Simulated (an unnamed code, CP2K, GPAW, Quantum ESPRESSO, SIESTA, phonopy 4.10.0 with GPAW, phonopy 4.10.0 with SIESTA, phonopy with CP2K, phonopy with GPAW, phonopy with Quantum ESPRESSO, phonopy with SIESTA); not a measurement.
# TaBi (Pm-3m): zone-centre modes from displaced atoms, part 2 of 3

Wanted: relaxed cell and Γ modes of TaBi (Pm-3m), from more than one program.

Quantum ESPRESSO 7.5; DFT LDA, scalar-relativistic, plane waves, JTH PAW pseudopotentials (first level; the others are named where they enter).

So far, highest optical zone-centre mode (no LO-TO term) (cm⁻¹): step 5 (force constants by phonopy, Quantum ESPRESSO LDA (own cell)) 137.

The structure was built from a prototype and need not be the compound's stable phase.

**8. Force constants by phonopy, GPAW LDA (own cell)**

Level of this step: DFT LDA, scalar-relativistic, plane waves, GPAW PAW setups (phonopy 4.10.0 with GPAW).

Contents of phonons.py:

```python
import numpy as np
import phonopy

ph = phonopy.load('phonopy_disp.yaml', produce_fc=False, is_nac=False)
f = np.load('forces.npy')
ph.forces = f - f.mean(axis=1, keepdims=True)
ph.produce_force_constants()
ph.symmetrize_force_constants()
ph.run_qpoints([[0, 0, 0]])
print('THz', np.round(ph.qpoints.frequencies[0], 3))
ph.set_irreps([0, 0, 0], degeneracy_tolerance=0.05)
ph.show_irreps()
```

The run is started by

```bash
python phonons.py
```

Output:

```text
THz [-0.     0.     0.     4.072  4.072  4.072]

-------------------------------
  Irreducible representations
-------------------------------
q-point: [0. 0. 0.]
Point group: m-3m
Point group at q-point: m-3m

Original rotation matrices:

     1         2         3         4         5         6
 --------  --------  --------  --------  --------  --------
  1  0  0  -1  0  0   0 -1  0   0  1  0  -1  0  0   1  0  0
  0  1  0   0 -1  0   1  0  0  -1  0  0   0 -1  0   0  1  0
  0  0  1   0  0 -1   0  0  1   0  0 -1   0  0  1   0  0 -1

     7         8         9        10        11        12
 --------  --------  --------  --------  --------  --------
  0  1  0   0 -1  0   1  0  0  -1  0  0   0 -1  0   0  1  0
 -1  0  0   1  0  0   0 -1  0   0  1  0  -1  0  0   1  0  0
  0  0  1   0  0 -1   0  0 -1   0  0  1   0  0 -1   0  0  1

    13        14        15        16        17        18
 --------  --------  --------  --------  --------  --------
 -1  0  0   1  0  0   0  1  0   0 -1  0   0  0  1   0  0 -1
  0  1  0   0 -1  0   1  0  0  -1  0  0   1  0  0  -1  0  0
  0  0 -1   0  0  1   0  0 -1   0  0  1   0  1  0   0 -1  0

    19        20        21        22        23        24
 --------  --------  --------  --------  --------  --------
  0  0  1   0  0 -1   0  0  1   0  0 -1   0  0  1   0  0 -1
  0 -1  0   0  1  0  -1  0  0   1  0  0   0  1  0   0 -1  0
  1  0  0  -1  0  0   0 -1  0   0  1  0  -1  0  0   1  0  0

    25        26        27        28        29        30
 --------  --------  --------  --------  --------  --------
  0  0 -1   0  0  1   0  0 -1   0  0  1   0  0 -1   0  0  1
  1  0  0  -1  0  0   0 -1  0   0  1  0  -1  0  0   1  0  0
  0 -1  0   0  1  0  -1  0  0   1  0  0   0  1  0   0 -1  0

    31        32        33        34        35        36
 --------  --------  --------  --------  --------  --------
  0  0 -1   0  0  1   0  1  0   0 -1  0   1  0  0  -1  0  0
[...]
37        38        39        40        41        42
 --------  --------  --------  --------  --------  --------
[...]
43        44        45        46        47        48
 --------  --------  --------  --------  --------  --------
[...]
Transformation matrix:

 1.000  0.000  0.000
 0.000  1.000  0.000
 0.000  0.000  1.000

Rotation matrices after transformation matrix:

     E         i        C4        S4       C4^2       sgh
 --------  --------  --------  --------  --------  --------
[...]
C4        S4       C4^2       sgh       C2        sgd
 --------  --------  --------  --------  --------  --------
[...]
C4^2       sgh       C2        sgd       C3        S6
 --------  --------  --------  --------  --------  --------
[...]
C2        sgd       C3        S6        C4        S4
 --------  --------  --------  --------  --------  --------
[...]
C3        S6        C2        sgd       C3        S6
 --------  --------  --------  --------  --------  --------
[...]
C4        S4        C3        S6        C4        S4
 --------  --------  --------  --------  --------  --------
[...]
0  1  0   0 -1  0   0  0  1   0  0 -1   0  0  1   0  0 -1
  1  0  0  -1  0  0   1  0  0  -1  0  0   0 -1  0   0  1  0

    C3        S6        C2        sgd       C3        S6
 --------  --------  --------  --------  --------  --------
  0 -1  0   0  1  0  -1  0  0   1  0  0   0 -1  0   0  1  0
  0  0  1   0  0 -1   0  0  1   0  0 -1   0  0 -1   0  0  1
 -1  0  0   1  0  0   0  1  0   0 -1  0   1  0  0  -1  0  0

    C2        sgd       C3        S6        C4        S4
 --------  --------  --------  --------  --------  --------
 -1  0  0   1  0  0   0  1  0   0 -1  0   1  0  0  -1  0  0
  0  0 -1   0  0  1   0  0 -1   0  0  1   0  0 -1   0  0  1
  0 -1  0   0  1  0  -1  0  0   1  0  0   0  1  0   0 -1  0

Character table:

  1 (  -0.000): T1u
    ( 3,   0.0) ( 3, 180.0) ( 1,   0.0) ( 1, 180.0) ( 1, 180.0) ( 1,   0.0)
    ( 1,   0.0) ( 1, 180.0) ( 1, 180.0) ( 1,   0.0) ( 1, 180.0) ( 1,   0.0)
    ( 1, 180.0) ( 1,   0.0) ( 1, 180.0) ( 1,   0.0) ( 0,   0.0) ( 0,   0.0)
    ( 1, 180.0) ( 1,   0.0) ( 0,   0.0) ( 0,   0.0) ( 1,   0.0) ( 1, 180.0)
    ( 0,   0.0) ( 0,   0.0) ( 1, 180.0) ( 1,   0.0) ( 0,   0.0) ( 0,   0.0)
    ( 1,   0.0) ( 1, 180.0) ( 0,   0.0) ( 0,   0.0) ( 1,   0.0) ( 1, 180.0)
    ( 0,   0.0) ( 0,   0.0) ( 1, 180.0) ( 1,   0.0) ( 0,   0.0) ( 0,   0.0)
    ( 1, 180.0) ( 1,   0.0) ( 0,   0.0) ( 0,   0.0) ( 1,   0.0) ( 1, 180.0)

  4 (   4.072): T1u
    ( 3,   0.0) ( 3, 180.0) ( 1,   0.0) ( 1, 180.0) ( 1, 180.0) ( 1,   0.0)
    ( 1,   0.0) ( 1, 180.0) ( 1, 180.0) ( 1,   0.0) ( 1, 180.0) ( 1,   0.0)
    ( 1, 180.0) ( 1,   0.0) ( 1, 180.0) ( 1,   0.0) ( 0,   0.0) ( 0,   0.0)
    ( 1, 180.0) ( 1,   0.0) ( 0,   0.0) ( 0,   0.0) ( 1,   0.0) ( 1, 180.0)
    ( 0,   0.0) ( 0,   0.0) ( 1, 180.0) ( 1,   0.0) ( 0,   0.0) ( 0,   0.0)
    ( 1,   0.0) ( 1, 180.0) ( 0,   0.0) ( 0,   0.0) ( 1,   0.0) ( 1, 180.0)
    ( 0,   0.0) ( 0,   0.0) ( 1, 180.0) ( 1,   0.0) ( 0,   0.0) ( 0,   0.0)
    ( 1, 180.0) ( 1,   0.0) ( 0,   0.0) ( 0,   0.0) ( 1,   0.0) ( 1, 180.0)
```

Worked out from the results:

```yaml
highest_optical_zone_centre_mode_no_lo_to_term: 135.8 cm⁻¹
lowest_optical_zone_centre_mode: 135.8 cm⁻¹
```

No LO-TO term; unit eigenvectors of the mass-weighted matrix. The modes at Γ (shares of kinetic energy by element, %):

```csv
mode,frequency (cm⁻¹),symmetry,Bi %,Ta %
1,0.0,T1u,54,46
2,0.0,T1u,54,46
3,0.0,T1u,54,46
4,135.8,T1u,46,54
5,135.8,T1u,46,54
6,135.8,T1u,46,54
```

The highest optical mode goes from 137.3 cm⁻¹ in the first level to 135.8 cm⁻¹ in its own cell, of the same volume.

**9. Side by side: Quantum ESPRESSO LDA JTH PAW 40 (own cell) and GPAW LDA 600 (own cell)**

Modes are matched by rank at each shared wavevector, so modes of unlike symmetry can be paired where their order differs.

Worked out from the results:

- root-mean-square difference: 1.43 cm⁻¹
- largest difference: 1.43 cm⁻¹

Mode numbers are those of the first run; the acoustic modes at Γ are left out. Frequencies side by side, by row:

```csv
q (reciprocal lattice),mode,Quantum ESPRESSO LDA JTH PAW 40 (own cell) (cm⁻¹),GPAW LDA 600 (own cell) (cm⁻¹)
0 0 0,4,137.3,135.8
0 0 0,5,137.3,135.8
0 0 0,6,137.3,135.8
```

The largest difference on the solved modes is 1.43 cm⁻¹, 1.0 % of the first level's highest frequency.

**10. The level's own cell, SIESTA LDA TZP**

A level has its own equilibrium cell, which is sought here; levels that aren't relaxed below take the first one's cell. Strictly confined atomic orbitals (TZP) keep the basis small; forces then carry an error of the basis and a ripple from the real-space grid.

This step: DFT LDA, numerical atomic orbitals (TZP), PseudoDojo norm-conserving pseudopotentials converted to PSML (SIESTA 5.4.2).

Contents of relax.py:

```python
import os
import numpy as np
from ase.io import read, write
from ase.units import Rydberg
from ase.calculators.siesta import Siesta
from ase.calculators.siesta.parameters import Species
from ase.constraints import FixSymmetry
from ase.optimize import BFGS
from ase.filters import FrechetCellFilter

def calculator(label):
    return Siesta(label='siesta', directory=label, command='mpirun -n 4 siesta < PREFIX.fdf > PREFIX.out', xc='PW92', basis_set='TZP',
                  energy_shift=0.005 * Rydberg, mesh_cutoff=800 * Rydberg, spin='non-polarized', pseudo_path=os.path.abspath('pseudo'), symlink_pseudos=True,
                  species=[Species(symbol=e, basis_set='TZP', pseudopotential=e + '.psml') for e in ['Bi', 'Ta']],
                  fdf_arguments={'kgrid.MonkhorstPack': ['12 0 0 0.0', '0 12 0 0.0', '0 0 12 0.0'], 'SCF.DM.Tolerance': 1e-6, 'MaxSCFIterations': 200, 'SCF.MustConverge': True,
                                 'ElectronicTemperature': '0.1 eV', 'SCF.Mixer.Weight': 0.2, 'SCF.Mixer.History': 8, 'Diag.ParallelOverK': True,
                                 'Grid.CellSampling': ['0.5 0.5 0.0', '0.5 0.0 0.5', '0.0 0.5 0.5']})

atoms = read('POSCAR')
atoms.set_constraint(FixSymmetry(atoms, symprec=1e-3))
atoms.calc = calculator('relax')
opt = BFGS(FrechetCellFilter(atoms), trajectory='relax.traj')
if not opt.run(fmax=0.002, steps=80):
    raise RuntimeError('relaxation not converged')
print('cell', atoms.cell.cellpar().round(4), 'volume per atom', round(atoms.get_volume() / len(atoms), 4))
```

Contents of POSCAR:

```
Bi Ta
 1.0000000000000000
     3.4385707999999995    0.0000000000000000    0.0000000000000000
     0.0000000000000000    3.4385707999999995    0.0000000000000000
     0.0000000000000000    0.0000000000000000    3.4385707999999995
 Bi  Ta 
   1   1
Direct
  0.0000000000000000  0.0000000000000000  0.0000000000000000
  0.5000000000000000  0.5000000000000000  0.5000000000000000
```

The run is started by

```bash
python relax.py
```

Output:

```text
[clock times left out]
Step          Energy          fmax
BFGS:    0    -4000.383473        0.286037
BFGS:    1    -4000.386200        0.161633
BFGS:    2    -4000.387486        0.001793
cell [ 3.4548  3.4548  3.4548 90.     90.     90.    ] volume per atom 20.617
```

Step by step:

```csv
step,energy less that of the first step (eV),volume (Å³)
1,0.0000,40.66
2,-0.0027,40.91
3,-0.0040,41.23
```

```csv
"conventional cell, symmetrised",before,after,change
a (Å),3.439,3.455,+0.5 %
b (Å),3.439,3.455,+0.5 %
c (Å),3.439,3.455,+0.5 %
volume (Å³/atom),20.33,20.62,+1.4 %
```

Final coordinates:

```
CELL_PARAMETERS angstrom
3.45476 0.00000 0.00000
0.00000 3.45476 0.00000
0.00000 0.00000 3.45476
ATOMIC_POSITIONS crystal
Bi 0.00000 0.00000 0.00000
Ta 0.50000 0.50000 0.50000
```

Worked out from the results:

- volume per atom: 20.62 Å³

Its volume is 1.4 % above that of the first level.

**11. Displaced cells, SIESTA LDA TZP (own cell)**

Contents of forces.py:

```python
import os
import numpy as np
from ase.io import read, write
from ase.units import Rydberg
from ase.calculators.siesta import Siesta
from ase.calculators.siesta.parameters import Species
from glob import glob

def calculator(label):
    return Siesta(label='siesta', directory=label, command='mpirun -n 4 siesta < PREFIX.fdf > PREFIX.out', xc='PW92', basis_set='TZP',
                  energy_shift=0.005 * Rydberg, mesh_cutoff=800 * Rydberg, spin='non-polarized', pseudo_path=os.path.abspath('pseudo'), symlink_pseudos=True,
                  species=[Species(symbol=e, basis_set='TZP', pseudopotential=e + '.psml') for e in ['Bi', 'Ta']],
                  fdf_arguments={'kgrid.MonkhorstPack': ['12 0 0 0.0', '0 12 0 0.0', '0 0 12 0.0'], 'SCF.DM.Tolerance': 1e-6, 'MaxSCFIterations': 200, 'SCF.MustConverge': True,
                                 'ElectronicTemperature': '0.1 eV', 'SCF.Mixer.Weight': 0.2, 'SCF.Mixer.History': 8, 'Diag.ParallelOverK': True,
                                 'Grid.CellSampling': ['0.5 0.5 0.0', '0.5 0.0 0.5', '0.0 0.5 0.5']})

forces = []
for name in sorted(glob('POSCAR-*')):
    atoms = read(name, format='vasp')
    atoms.calc = calculator(name.replace('POSCAR', 'disp'))
    forces.append(atoms.get_forces())
    print(name, 'energy', round(atoms.get_potential_energy(), 6), 'eV  largest force', round(float(abs(forces[-1]).max()), 5), 'eV/A', flush=True)
np.save('forces.npy', np.array(forces))
```

Contents of POSCAR:

```
Bi Ta
 1.0000000000000000
     3.4547620000000010    0.0000000000000000    0.0000000000000000
     0.0000000000000000    3.4547620000000010    0.0000000000000000
     0.0000000000000000    0.0000000000000000    3.4547620000000010
 Bi  Ta 
   1   1
Direct
  0.0000000000000000  0.0000000000000000  0.0000000000000000
  0.5000000000000000  0.5000000000000000  0.5000000000000000
```

Contents of displace.py:

```python
import phonopy
from phonopy.interface.calculator import read_crystal_structure, write_supercells_with_displacements

cell, info = read_crystal_structure('POSCAR', interface_mode='vasp')
ph = phonopy.Phonopy(cell, supercell_matrix=[1, 1, 1], primitive_matrix='P')
ph.generate_displacements(distance=0.02)
write_supercells_with_displacements('vasp', ph.supercell, ph.supercells_with_displacements)
ph.save('phonopy_disp.yaml')
print(len(ph.supercells_with_displacements), 'displaced supercells of', len(ph.supercell), 'atoms')
```

The run is started by

```bash
python displace.py
python forces.py
```

Output:

```text
POSCAR-001 energy -4000.345639 eV  largest force 0.13558 eV/A
POSCAR-002 energy -4000.34564 eV  largest force 0.13562 eV/A
```

Worked out from the results:

```
net force left over, by displaced cell : 3.00e-5, 2.00e-5 eV/Å
```

The largest force component is 0.14 eV/Å.

**12. From forces to phonons, SIESTA LDA TZP (own cell)**

phonons.py is that of step 8.

The run is started by

```bash
python phonons.py
```

Output:

```text
THz [-0.    -0.    -0.     4.133  4.133  4.133]

-------------------------------
  Irreducible representations
-------------------------------
q-point: [0. 0. 0.]
Point group: m-3m
Point group at q-point: m-3m

Original rotation matrices:

     1         2         3         4         5         6
 --------  --------  --------  --------  --------  --------
  1  0  0  -1  0  0   0 -1  0   0  1  0  -1  0  0   1  0  0
  0  1  0   0 -1  0   1  0  0  -1  0  0   0 -1  0   0  1  0
  0  0  1   0  0 -1   0  0  1   0  0 -1   0  0  1   0  0 -1

     7         8         9        10        11        12
 --------  --------  --------  --------  --------  --------
[...]
13        14        15        16        17        18
 --------  --------  --------  --------  --------  --------
[...]
37        38        39        40        41        42
[...]
43        44        45        46        47        48
[...]
Transformation matrix:

 1.000  0.000  0.000
 0.000  1.000  0.000
 0.000  0.000  1.000

[...]
C4        S4       C4^2       sgh       C2        sgd
[...]
C4^2       sgh       C2        sgd       C3        S6
[...]
C2        sgd       C3        S6        C4        S4
[...]
C3        S6        C2        sgd       C3        S6
[...]
C4        S4        C3        S6        C4        S4
[...]
C3        S6        C2        sgd       C3        S6
 --------  --------  --------  --------  --------  --------
[...]
C2        sgd       C3        S6        C4        S4
 --------  --------  --------  --------  --------  --------
[...]
0  0 -1   0  0  1   0  0 -1   0  0  1   0  0 -1   0  0  1
  0 -1  0   0  1  0  -1  0  0   1  0  0   0  1  0   0 -1  0

Character table:

  1 (  -0.000): T1u
    ( 3,   0.0) ( 3, 180.0) ( 1,   0.0) ( 1, 180.0) ( 1, 180.0) ( 1,   0.0)
    ( 1,   0.0) ( 1, 180.0) ( 1, 180.0) ( 1,   0.0) ( 1, 180.0) ( 1,   0.0)
    ( 1, 180.0) ( 1,   0.0) ( 1, 180.0) ( 1,   0.0) ( 0,   0.0) ( 0,   0.0)
[...]
4 (   4.133): T1u
[...]
( 0,   0.0) ( 0,   0.0) ( 1, 180.0) ( 1,   0.0) ( 0,   0.0) ( 0,   0.0)
    ( 1, 180.0) ( 1,   0.0) ( 0,   0.0) ( 0,   0.0) ( 1,   0.0) ( 1, 180.0)
```

Worked out from the results:

```yaml
highest_optical_zone_centre_mode_no_lo_to_term: 137.9 cm⁻¹
lowest_optical_zone_centre_mode: 137.9 cm⁻¹
```

No LO-TO term; unit eigenvectors of the mass-weighted matrix. Modes at Γ, with each element's share of the kinetic energy:

```csv
mode,frequency (cm⁻¹),symmetry,Bi %,Ta %
1,0.0,T1u,54,46
2,0.0,T1u,54,46
3,0.0,T1u,54,46
4,137.9,T1u,46,54
5,137.9,T1u,46,54
6,137.9,T1u,46,54
```

The highest optical mode goes from 137.3 cm⁻¹ in the first level to 137.9 cm⁻¹, in a cell 1.4 % larger.

**13. Side by side: Quantum ESPRESSO LDA JTH PAW 40 (own cell) and SIESTA LDA TZP (own cell)**

Modes are paired by rank here, not by symmetry.

Worked out from the results:

| Item | Value |
| --- | --- |
| root-mean-square difference | 0.6 cm⁻¹ |
| largest difference | 0.6 cm⁻¹ |

Mode numbers are those of the first run; the acoustic modes at Γ are left out. Frequencies side by side, by row:

```csv
q (reciprocal lattice),mode,Quantum ESPRESSO LDA JTH PAW 40 (own cell) (cm⁻¹),SIESTA LDA TZP (own cell) (cm⁻¹)
0 0 0,4,137.3,137.9
0 0 0,5,137.3,137.9
0 0 0,6,137.3,137.9
```

The largest difference on the solved modes is 0.60 cm⁻¹, 0.44 % of the first level's highest frequency.

(Part 2 of 3 ends here.)

[Host names and launcher messages were left out of these logs when they were recorded.]

[Logs are printed without paths, hosts, clocks, repeated set-up lines and the standing remarks that a program may print on its own settings, such as how far it seeks lower states.]

[Hosts, paths, dates, database ids (printed as entryN), source tags and the programs' standing remarks are cut or masked in the printed files.]
